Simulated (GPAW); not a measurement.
Computed results, one entry a study.

```json
{"subject": "Screening of a field by 1T-NiTe2 monolayer", "lattice_ang": [[3.7636, 0.0, 0.0], [-1.8818, 3.2594, 0.0], [0.0, 0.0, 20.7515]], "atoms": [["Te", 0.6667, 0.3333, 0.4337], ["Ni", 0.0, 1.0, 0.5], ["Te", 0.3333, 0.6667, 0.5663]], "method": "GPAW, PAW setups; slab in vacuum (and 2 further levels or steps)", "program": "GPAW 26.7.0", "settings_of_one_run": "mode pw, cutoff 400 eV, PBE, k mesh (9, 9), fermi-dirac smearing, smearing width 0.05 eV, nbands 160, dipole on, probe 6.8 Å, vac 9 Å", "cost": "10 runs, 24 min in all on 1 thread of Arm Neoverse V2, shared host (the runs of this entry)", "notes": "This run has no spin polarisation, although Ni can carry a moment. The runs had no spin polarisation, so a magnetic state, which thin layers of d-metal atoms can have, wasn’t tested. The layer’s cell and atoms come from the relaxation; spin-orbit coupling and temperature are left out.", "results": {"work_function_both_faces": "4.46 eV", "dipole_along_the_normal": "-4.9e-4 e Å, near the numerical noise", "induced_dipole_per_field": "0.383 e Å per V/Å", "out_of_plane_polarisability_per_area_alpha_eps_0_a": "5.65 Å"}}
```

[Logs are printed without paths, hosts, clocks, repeated set-up lines and the standing remarks that a program may print on its own settings, such as how far it seeks lower states.]

[Hosts, paths, dates, database ids (printed as entryN), source tags and the programs' standing remarks are cut or masked in the printed files.]
